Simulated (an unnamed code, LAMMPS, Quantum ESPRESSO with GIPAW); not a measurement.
# Si4Ga2K6Na6O17: predicting 71Ga and 29Si parameters site by site

The model is a gallosilicate glass of 35 atoms, Si4Ga2K6Na6O17, relaxed by DFT.

```tsv
atom	surroundings	further	mean bond (Å)	bridge angle (°)
Si1	Q2	next 2 Si	1.652	150
Si2	Q2	next 1 Ga, 1 Si	1.659	148
Si3	Q3	next 2 Ga, 1 Si	1.648	146
Si4	Q2	next 2 Ga	1.662	140
Ga5	Ga[4]	next 3 Si	1.873	138
Ga6	Ga[4]	next 2 Si	1.883	150
```

Q: Estimate the NMR parameters of these atoms (PBE; GIPAW shieldings, PAW field gradients).

Reference lines, from the same functional and files: 29Si: δ = (307.6 − σ) / 1.246, zero at TMS, fitted to 11 measured sites in Al2Si2O5(OH)4, Al2SiO5, BaSiO3, Li2Si2O5, LiAlSi2O6, Mg3Si4O10(OH)2, Na2Si2O5, SiO2 and SrLi2SiO4 and others, with a scatter of 1.4 ppm (standard error over the points kept). Those crystals were relaxed in atoms and cell by the unnamed code on the PAW set used for this model (soft_1). The σ that goes into the line is σ_iso plus the shape term of a spherical sample, 6.6 ppm here. The silicon line rests on four-coordinate oxides alone.

σ_iso holds no macroscopic shape term. C_Q is for 71Ga.

```tsv
atom	σ_iso (ppm)	span (ppm)	δ_iso (ppm)	C_Q (MHz)	η_Q
Si1	401.5	138.3	-80.7	-	-
Si2	397.0	130.9	-77.1	-	-
Si3	403.2	121.2	-82.0	-	-
Si4	388.4	84.5	-70.2	-	-
Ga5	1509	358	-	-19.90	0.42
Ga6	1483	379	-	-22.2	0.85
```

The mean 29Si shift falls with the number of bridging anions, by 6 ppm per bridge from Q2 to Q3, the order on which Qn assignments rest, though the sites also differ in their next neighbours, which move the shift too. A cell this small, quenched at 50 K/ps, samples local units but gives no reliable shares of them. Strain and the lack of motion tend to raise the couplings of tetrahedral and modifier sites above measured ones. The swapped cations sit on sites inherited from the quenched model, so the network has not adjusted to them beyond a local relaxation. The response used a single k-point, (¼, ¼, ¼). In tests on three oxide cells of about 25 atoms that left errors of 1 to 3.5 ppm on Si and Al, under 1 ppm on B, Li and H and 5 to 12 ppm on O (r.m.s., against a shifted 2×2×2 mesh); other nuclei were not tested. Spans missed by up to 10 ppm on Si and Al and by tens of ppm on O, so none are given for anions.

Measured cost of this study's runs, whether or not they are used above (PBE, K6Na6Ga2Si4O17, 35 atoms), on shared hosts:

| program | run | k-mesh | cutoff | hardware | wall time |
| --- | --- | --- | --- | --- | --- |
| unnamed code | SCF and fields at the nuclei | 2×2×2 | 420 eV | 4 threads of Arm Neoverse V1 | 30 s |

Each time is that of one step. Some steps read the files of earlier runs, which need not all be listed here.

[Logs are printed without paths, hosts, clocks, repeated set-up lines and the standing remarks that a program may print on its own settings, such as how far it seeks lower states.]

[Hosts, paths, dates, database ids (printed as entryN), source tags and the programs' standing remarks are cut or masked in the printed files.]

[Where a shifted k mesh is named, it is that of the shielding runs; field gradients and relaxations by the unnamed code can have run on the unshifted mesh.]

[This study's Quantum ESPRESSO runs used a patched development version (8.0dev).]
